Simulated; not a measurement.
# Structural relaxation of random alloy of the polar orthorhombic (Pca2_1) HfO2 with Si on Hf sites line, x = 0.125 (96 atoms), part 3 of 4

Wanted: the relaxed structure of random alloy of the polar orthorhombic (Pca2_1) HfO2 with Si on Hf sites line, x = 0.125 (96 atoms) and its electronic structure.

Kohn-Sham DFT, PBE, PAW (set soft_2), plane waves.

The cell: 28 Hf, 64 O and 4 Si. The host structure and its lattice constant were typed by rule, without a check against the phase diagram. Spin–orbit coupling is left out.

So far. Step 3 (Cell and atoms relaxed): The relaxation changed the energy by -164 meV/atom, and atoms moved by 0.51 Å r.m.s., 1.1 Å at most.

## 5. Single point at the relaxed geometry

The electronic structure is read at the final geometry, in a run of its own.

Input file input.yaml:

```yaml
crystal:
  lattice:
    - [10.60713, 0.0606, 0.17694]
    - [0.05807, 10.06018, 0.03005]
    - [0.17056, 0.03023, 10.16325]
  atoms:
    - { symbol: Hf, position: [0.00396, 0.13536, 0.12989] }
    - { symbol: Hf, position: [0.48964, 0.34975, 0.40274] }
    - { symbol: Hf, position: [0.26715, 0.39733, 0.15132] }
    - { symbol: Hf, position: [0.23843, 0.1204, 0.3809] }
    [... 86 atom lines left out ...]
    - { symbol: O, position: [0.89427, 0.00671, 0.54973] }
    - { symbol: O, position: [0.61224, 0.48019, 0.80014] }
    - { symbol: O, position: [0.83402, 0.75696, 0.51398] }
    - { symbol: O, position: [0.66303, 0.74218, 0.79376] }
    - { symbol: O, position: [0.58404, 0.75922, 0.55361] }
    - { symbol: O, position: [0.91107, 0.78254, 0.74693] }
kpoints:
  mp_grid: { grid: [2, 2, 2] }
hamiltonian:
  xc: pbe
scf:
  occupations: { method: fermi_dirac, width: 0.025 }
output:
  forces: true
  stress: true
  populations: true
  dos:
    method: { smearing: { sigma: 0.08 } }
    de: 0.05
    projected: { site_lists: { Hf: [Hf], O: [O], Si: [Si] } }
  eigenvalues: true
  write_density: true
  write_potential: true
  volumetric_format: npy
```

Run with:

```bash
dft run input.yaml --threads 5 --pin off --max-ram 76800MiB --backend cuda --events-out ev --progress --plain --runs-dir out
```

Numbers of over 12 decimals in the logs are rounded to 6 here.

Log:

```text
[...]
GPU FFT provider: cuFFT
GPU libraries: cuBLAS 13.8.2, cuFFT 12.4.0, cuSOLVER 12.3.4
Crystal: 96 atoms, lattice volume = 1084.168 Å³
Basis set: ecut = 420 eV, 21167 PW (Γ), exchange–correlation on 144×144×144 points (8 copies of the dense FFT grid, shifted against one another)
Bands: 677, of which v1, the nominal top of the filled ones, is band 564 counted from 1 (563 counted from 0)
Symmetry: 1 space group operations
[...]
k-points: 8
[...]
GPU buffer pool allocated for 373248 grid points (all kernels)
[...]
SCF iter   1: F=—  HF=-479216.692170 eV  |F-HF|=—  |Δ(HF+E_count)|=         —  Δρ=3.37e-3  dr2=1.15e-1  ethr=1.77e-3  ⟨swp⟩=6.0  Hψ=18991  notcnv=0  defer=618
[...]
SCF iter   9: F=-479216.705798 eV  HF=-479216.705798 eV  |F-HF|=3.82e-8  |Δ(HF+E_count)|=   5.12e-9  Δρ=2.48e-6  dr2=7.17e-8  ethr=8.87e-12  ⟨swp⟩=13.0  Hψ=43319  notcnv=0
SCF 1 converged in 9 iterations: F = -479216.705798 eV  dr2 = 7.17e-8
[...]
SCF converged after 9 iterations
Free energy (F): -479216.705798 eV
[...]
Internal energy: -479216.705798 eV  (E = F + TS)
E sigma→0 (E₀):  -479216.705798 eV
Fermi energy:    15.587341 eV
[...]
--- Forces (eV/Å), atoms counted from 1 ---
  atom   1  Hf    -0.00094813     0.00383348     0.00218035
  atom   2  Hf    -0.00564946     0.00234103     0.00017268
  atom   3  Hf     0.00028248     0.00582674    -0.00582637
  atom   4  Hf    -0.00223852     0.00376061    -0.00124039
  atom   5  O      0.00272325     0.00357998    -0.00216249
  atom   6  O      0.00251507    -0.00095000     0.00167144
  atom   7  O     -0.00116900    -0.00171059    -0.00262896
  atom   8  O     -0.00095347    -0.00007373    -0.00200147
  atom   9  O      0.00038708    -0.00094397    -0.00055314
  atom  10  O     -0.00044670    -0.00091869     0.00107729
  atom  11  O     -0.00234136    -0.00364209     0.00025091
  atom  12  O      0.00277118    -0.00413440     0.00227388
  atom  13  Hf     0.00220272    -0.00296290    -0.00779345
  atom  14  Hf    -0.00415722     0.00375844    -0.00070776
[...]
atom  95  O      0.00453373    -0.00050663    -0.00099478
  atom  96  O     -0.00117112    -0.00025278    -0.00003169
  max |Σ_I F_I| component: 4.84e-5 eV/Å
--- Stress (GPa, compression-positive) ---
        0.023688       0.008055       0.031626
        0.008055       0.003673      -0.000697
        0.031626      -0.000697      -0.003317
  P = ⅓ Tr σ = 0.0080 GPa (0.080 kbar)
--- Band table (eV; the first three rows and the last of 8) ---
[...]
--- Löwdin populations: 96 sites ---
  site symbol       q [e]
     0     Hf     24.5087
     1     Hf     24.5406
     2     Hf     24.5805
[...]
95      O      6.6747
  spilling = 0.003092 (of n_electrons = 1128.000000)
```

It took 8.8 s on 1 × NVIDIA H100 80GB HBM3 with 5 threads of AMD EPYC 7R13 (Zen 3), shared host; peak memory 2.6 GiB; 18 s of CPU time.

That memory is the host's; the program planned up to 19.8 GiB on the GPU.

The run gave:

```
free energy                                      : -479216.7058 eV
free energy per atom                             : -4991.8407 eV/atom
SCF cycles                                       : 9
pressure                                         : 0.008015 GPa
r.m.s. force component                           : 0.00339 eV/Å
longest force                                    : 0.01638 eV/Å
Fermi energy                                     : 15.59 eV
gap (highest filled to lowest empty level) : 4.295 eV
spilling of the projection                       : 0.003092
```

Löwdin charges by element and coordination (they lack the spilled electrons, 0.036 e an atom on average):

```
element  coordination  atoms  mean charge (e)  spread   least    most
     Hf           all     28             1.46  0.0312    1.40    1.51
     Hf             7     20             1.45  0.0279    1.40    1.50
     Hf             8      8             1.48  0.0302    1.42    1.51
      O           all     64           -0.685  0.0375  -0.767  -0.640
      O             3     36           -0.684   0.044  -0.767  -0.640
      O             4     28           -0.686  0.0269  -0.750  -0.657
     Si           all      4             1.64  0.0029    1.63    1.64
```

States in the cell by windows of 1 eV, zero at the Fermi level; the larger projections on atomic orbitals stand beside the total:

```
from (eV)  to (eV)  total   O p  Hf d
      -10       -9    0.8   0.5   0.1
       -9       -8    7.2   4.6   0.5
       -8       -7   23.1  16.1   4.0
       -7       -6   66.0  47.5  13.7
       -6       -5   74.1  57.6  12.0
       -5       -4   68.9  57.5   7.9
       -4       -3   86.3  76.4   6.7
       -3       -2   57.6  53.9   2.3
       -2        2    0.0   0.0   0.0
        2        3   35.0   3.7  29.2
        3        4   66.4   7.2  53.6
        4        5   53.5   6.7  37.5
```

Between -26 and -10 eV lie 520 more states.

The stored curve holds about 904 of the 1128 electrons; the rest, give or take the few that broadening carries across the Fermi level, lie in deeper levels below its range.

The levels nearest the highest filled one (over half full), pooled over k-points and spins:

```
level less the highest filled one (eV)  occupation
                               -0.0465           2
                               -0.0209           2
                               -0.0143           2
                               -0.0076           2
                               -0.0024           2
                                     0           2
                                  4.30           0
                                  4.30           0
                                  4.30           0
                                  4.32           0
                                  4.32           0
                                  4.33           0
```

Valence density in the ac plane at fractional y = 0.120, with atoms of Hf and Si within 0.2 Å of it. It is the smooth field of the valence electrons, not physical close to the nuclei.

Values in e/Å³, 13 rows by 16 columns, each cell a mean:
```
 0  0  0  3  3  0  0  0  0  0  0  0  0  0  0  0
 0  0  1 15 20  2  0  0  0  0  0  0  0  0  0  0
 0  0  0  2  3  0  0  0  0  0  0  0  0  0  0  0
 4  1  0  0  0  0  0  1  1  0  0  0  0  0  0  1
18  3  0  0  0  0  1 16 11  1  0  0  0  0  0  6
 3  1  0  0  0  0  1  6  5  0  0  0  0  0  0  1
 0  0  0  1  1  0  0  0  0  0  0  4  6  1  0  0
 0  0  1 14 12  1  0  0  0  0  0 10 19  2  0  0
 0  0  1 10 10  1  0  0  0  0  0  1  2  0  0  0
 0  0  0  0  0  0  0  0  0  0  0  0  0  0  0  0
 9  1  0  0  0  0  1 10  7  0  0  0  0  0  0  5
17  2  0  0  0  0  1 14  9  1  0  0  0  0  0  9
 1  0  0  0  0  0  0  1  0  0  0  0  0  0  0  1
```
Columns run along a (10.6 Å), rows up along c (10.2 Å). Atoms in or near the plane, at fractional coordinates: Hf at (0.00, 0.13), Hf at (0.24, 0.38), Hf at (0.25, 0.88), Hf at (0.48, 0.14), Hf at (0.75, 0.43), Hf at (0.48, 0.63), Si at (0.74, 0.92).

Electrostatic potential energy in the ac plane at fractional y = 0.120, with atoms of Hf and Si within 0.2 Å of it. With pseudopotentials it is smooth inside the atoms' cores, unlike the true potential.

Ten even steps from '0' (-27 eV) to '9' (19 eV), each cell a mean:
```
999987555789999999986201589999
999974100378999999983000279999
999972010058999999984000389999
999973000168999999997534789999
999986322579999999999888999999
778998877889988899999999999987
236899999998765578999999999864
002689999998510036899999998730
001589999997301015899999998730
013789999997400016899999999852
557899999998742357999888899986
889998888999887788997544689998
999986445789999999985100268999
999873000479999999973011047999
999861010168999999985100158999
999872000279999999997533579999
999986323689999999999888899999
889998878899888889999999999998
457899999998743468999999999865
014799999997400026899999998630
102689999997301015899999998610
003789999997410026899999998620
236899999998754468999999999863
778999888999988889998777899987
```
Columns run along a (10.6 Å; values clipped at the 3rd and 97th percentile), rows up along c (10.2 Å). Atoms in or near the plane, at fractional coordinates: Hf at (0.00, 0.13), Hf at (0.24, 0.38), Hf at (0.25, 0.88), Hf at (0.48, 0.14), Hf at (0.75, 0.43), Hf at (0.48, 0.63), Si at (0.74, 0.92).

Mean Löwdin charges: Hf +1.46, O -0.68, Si +1.64 e (they miss 0.31 % of the electrons, so they add up to more than the cell's charge). The largest share in the top eV of filled states is O p (94 % of the projected weight), and in the lowest eV of empty states Hf d (85 % of the projected weight).

The surroundings of Si64, one of the 4 Si atoms, nearest first, numbered as they follow in the input and with coordinates relative to it.

| atom | x | y | z | distance (Å) | bonds | Löwdin charge (e) |
| --- | --- | --- | --- | --- | --- | --- |
| Si64 | 0.00 | 0.00 | 0.00 | 0.00 | 4 | 1.63 |
| O70 | -0.77 | 1.13 | -0.96 | 1.67 | 3 | -0.75 |
| O90 | 0.83 | -1.01 | -1.04 | 1.67 | 3 | -0.77 |
| O53 | -0.91 | -1.07 | 0.92 | 1.68 | 4 | -0.75 |
| O57 | 0.87 | 0.90 | 1.13 | 1.69 | 3 | -0.73 |
| O59 | -1.77 | 1.48 | 1.48 | 2.74 | 3 | -0.66 |
| O79 | 1.78 | -1.48 | 1.56 | 2.79 | 3 | -0.65 |
| O68 | -1.79 | -1.48 | -1.73 | 2.90 | 3 | -0.65 |
| O72 | 1.96 | 1.74 | -1.42 | 2.98 | 3 | -0.72 |
| Hf51 | -0.02 | 2.27 | 2.50 | 3.37 | 7 | 1.45 |

The column of bonds counts only the pairs O-Hf within 2.82 Å, O-Si within 2.08 Å; other neighbours, such as metal atoms beside each other in a compound, aren't counted, and periodic images can show an atom twice.

## 6. K-mesh 2×3×3

A denser mesh tests the sampling of the Brillouin zone.

Changes to input.yaml since step 5:

```diff
@@ -8,3 +8,3 @@
 kpoints:
-  mp_grid: { grid: [2, 2, 2] }
+  mp_grid: { grid: [2, 3, 3] }
 hamiltonian:
@@ -22,4 +22 @@
   eigenvalues: true
-  write_density: true
-  write_potential: true
-  volumetric_format: npy
```

Log:

```text
[...]
GPU FFT provider: cuFFT
GPU libraries: cuBLAS 13.8.2, cuFFT 12.4.0, cuSOLVER 12.3.4
Crystal: 96 atoms, lattice volume = 1084.168 Å³
Basis set: ecut = 420 eV, 21167 PW (Γ), exchange–correlation on 144×144×144 points (8 copies of the dense FFT grid, shifted against one another)
Bands: 677, of which v1, the nominal top of the filled ones, is band 564 counted from 1 (563 counted from 0)
Symmetry: 1 space group operations
[...]
k-points: 10 of 18 (time reversal used)
[...]
GPU buffer pool allocated for 373248 grid points (all kernels)
[...]
SCF iter   1: F=—  HF=-479216.693459 eV  |F-HF|=—  |Δ(HF+E_count)|=         —  Δρ=3.37e-3  dr2=1.15e-1  ethr=1.77e-3  ⟨swp⟩=6.0  Hψ=23742  notcnv=0  defer=766
[...]
SCF iter   8: F=—  HF=-479216.707711 eV  |F-HF|=—  |Δ(HF+E_count)|=   2.27e-6  Δρ=1.14e-5  dr2=1.19e-6  ethr=2.57e-10  ⟨swp⟩=2.0  Hψ=11347  notcnv=0  defer=1063
SCF iter   9: F=-479216.707711 eV  HF=-479216.707710 eV  |F-HF|=3.82e-8  |Δ(HF+E_count)|=   2.50e-8  Δρ=2.48e-6  dr2=7.21e-8  ethr=8.87e-12  ⟨swp⟩=9.1  Hψ=32223  notcnv=0
SCF 1 converged in 9 iterations: F = -479216.707711 eV  dr2 = 7.21e-8
[...]
SCF converged after 9 iterations
Free energy (F): -479216.707711 eV
[...]
Internal energy: -479216.707711 eV  (E = F + TS)
E sigma→0 (E₀):  -479216.707711 eV
Fermi energy:    15.586464 eV
[...]
Σ components = -479216.707711   (vs F -479216.707711, Δ=0.00e0)
--- Forces (eV/Å), atoms counted from 1 ---
  atom   1  Hf    -0.00091938     0.00376834     0.00211040
  atom   2  Hf    -0.00566012     0.00236015     0.00033227
  atom   3  Hf     0.00028682     0.00583918    -0.00590567
  atom   4  Hf    -0.00220990     0.00376099    -0.00126142
[...]
atom  96  O     -0.00128697    -0.00044446    -0.00016424
  max |Σ_I F_I| component: 4.73e-5 eV/Å
--- Stress (GPa, compression-positive) ---
        0.023445       0.008262       0.031701
        0.008261       0.002736      -0.000946
        0.031701      -0.000946      -0.003485
  P = ⅓ Tr σ = 0.0076 GPa (0.076 kbar)
--- Band table (eV; the first three rows and the last of 10) ---
[...]
--- Löwdin populations: 96 sites ---
  site symbol       q [e]
     0     Hf     24.5087
     1     Hf     24.5406
     2     Hf     24.5806
[...]
95      O      6.6747
  spilling = 0.003092 (of n_electrons = 1128.000000)
```

Elapsed: 11 s, on 1 × NVIDIA H100 80GB HBM3 with 5 threads; peak memory 2.6 GiB.

That memory is the host's; the program planned up to 30.4 GiB on the GPU.

Geometry and reference: those of the single point at the relaxed geometry.

Forces differ from those of the single point at the relaxed geometry by 0.067 meV/Å r.m.s.

## 7. Coarser k-mesh (Γ alone)

 Besides, the k-mesh goes from 2×2×2 to 1×1×1.

Changes to input.yaml since step 6:

```diff
@@ -8,3 +8,3 @@
 kpoints:
-  mp_grid: { grid: [2, 3, 3] }
+  mp_grid: { grid: [1, 1, 1] }
 hamiltonian:
```

Log:

```text
[...]
GPU FFT provider: cuFFT
GPU libraries: cuBLAS 13.8.2, cuFFT 12.4.0, cuSOLVER 12.3.4
Crystal: 96 atoms, lattice volume = 1084.168 Å³
Basis set: ecut = 420 eV, 21167 PW (Γ), exchange–correlation on 144×144×144 points (8 copies of the dense FFT grid, shifted against one another)
Bands: 677, of which v1, the nominal top of the filled ones, is band 564 counted from 1 (563 counted from 0)
Symmetry: 1 space group operations
[...]
k-points: 1
[...]
GPU buffer pool allocated for 373248 grid points (all kernels)
[...]
SCF iter   1: F=—  HF=-479216.369658 eV  |F-HF|=—  |Δ(HF+E_count)|=         —  Δρ=3.40e-3  dr2=1.18e-1  ethr=1.77e-3  ⟨swp⟩=6.0  Hψ=2368  notcnv=0  defer=78
[...]
SCF iter   8: F=—  HF=-479216.383935 eV  |F-HF|=—  |Δ(HF+E_count)|=   2.47e-6  Δρ=1.22e-5  dr2=1.31e-6  ethr=2.90e-10  ⟨swp⟩=2.0  Hψ=1135  notcnv=0  defer=106
SCF iter   9: F=-479216.383935 eV  HF=-479216.383935 eV  |F-HF|=5.09e-8  |Δ(HF+E_count)|=   1.02e-8  Δρ=2.43e-6  dr2=7.14e-8  ethr=8.87e-12  ⟨swp⟩=9.0  Hψ=3321  notcnv=0
SCF 1 converged in 9 iterations: F = -479216.383935 eV  dr2 = 7.14e-8
[...]
SCF converged after 9 iterations
Free energy (F): -479216.383935 eV
[...]
Internal energy: -479216.383935 eV  (E = F + TS)
E sigma→0 (E₀):  -479216.383935 eV
Fermi energy:    15.603258 eV
[...]
Σ components = -479216.383935   (vs F -479216.383935, Δ=0.00e0)
--- Forces (eV/Å), atoms counted from 1 ---
  atom   1  Hf    -0.02115486     0.01848750     0.00407015
  atom   2  Hf    -0.00337999    -0.01163716    -0.01429684
  atom   3  Hf    -0.00185440    -0.01170424    -0.01337756
  atom   4  Hf    -0.01199696    -0.00336361     0.01477962
[...]
atom  96  O      0.01131067     0.01374467     0.01365981
  max |Σ_I F_I| component: 5.29e-5 eV/Å
--- Stress (GPa, compression-positive) ---
        0.231937       0.018040       0.037346
        0.018040      -0.052231       0.004999
        0.037346       0.004998      -0.030768
  P = ⅓ Tr σ = 0.0496 GPa (0.496 kbar)
--- Band table (eV) ---
[...]
--- Löwdin populations: 96 sites ---
  site symbol       q [e]
     0     Hf     24.5021
     1     Hf     24.5350
     2     Hf     24.5790
[...]
95      O      6.6767
  spilling = 0.003098 (of n_electrons = 1128.000000)
```

The job ended after 3.9 s (1 × NVIDIA H100 80GB HBM3 with 5 threads; peak memory 1.2 GiB).

That memory is the host's; the program planned up to 4.5 GiB on the GPU.

Geometry and reference: those of the single point at the relaxed geometry.

Forces differ from those of the single point at the relaxed geometry by 11 meV/Å r.m.s.; the energy by +3.4 meV/atom, the pressure by +0.042 GPa and the gap by +0.043 eV.

(Part 3 of 4 ends here.)

[Logs are printed without paths, hosts, clocks, repeated set-up lines and the standing remarks that a program may print on its own settings, such as how far it seeks lower states.]

[Hosts, paths, dates, database ids (printed as entryN), source tags and the programs' standing remarks are cut or masked in the printed files.]
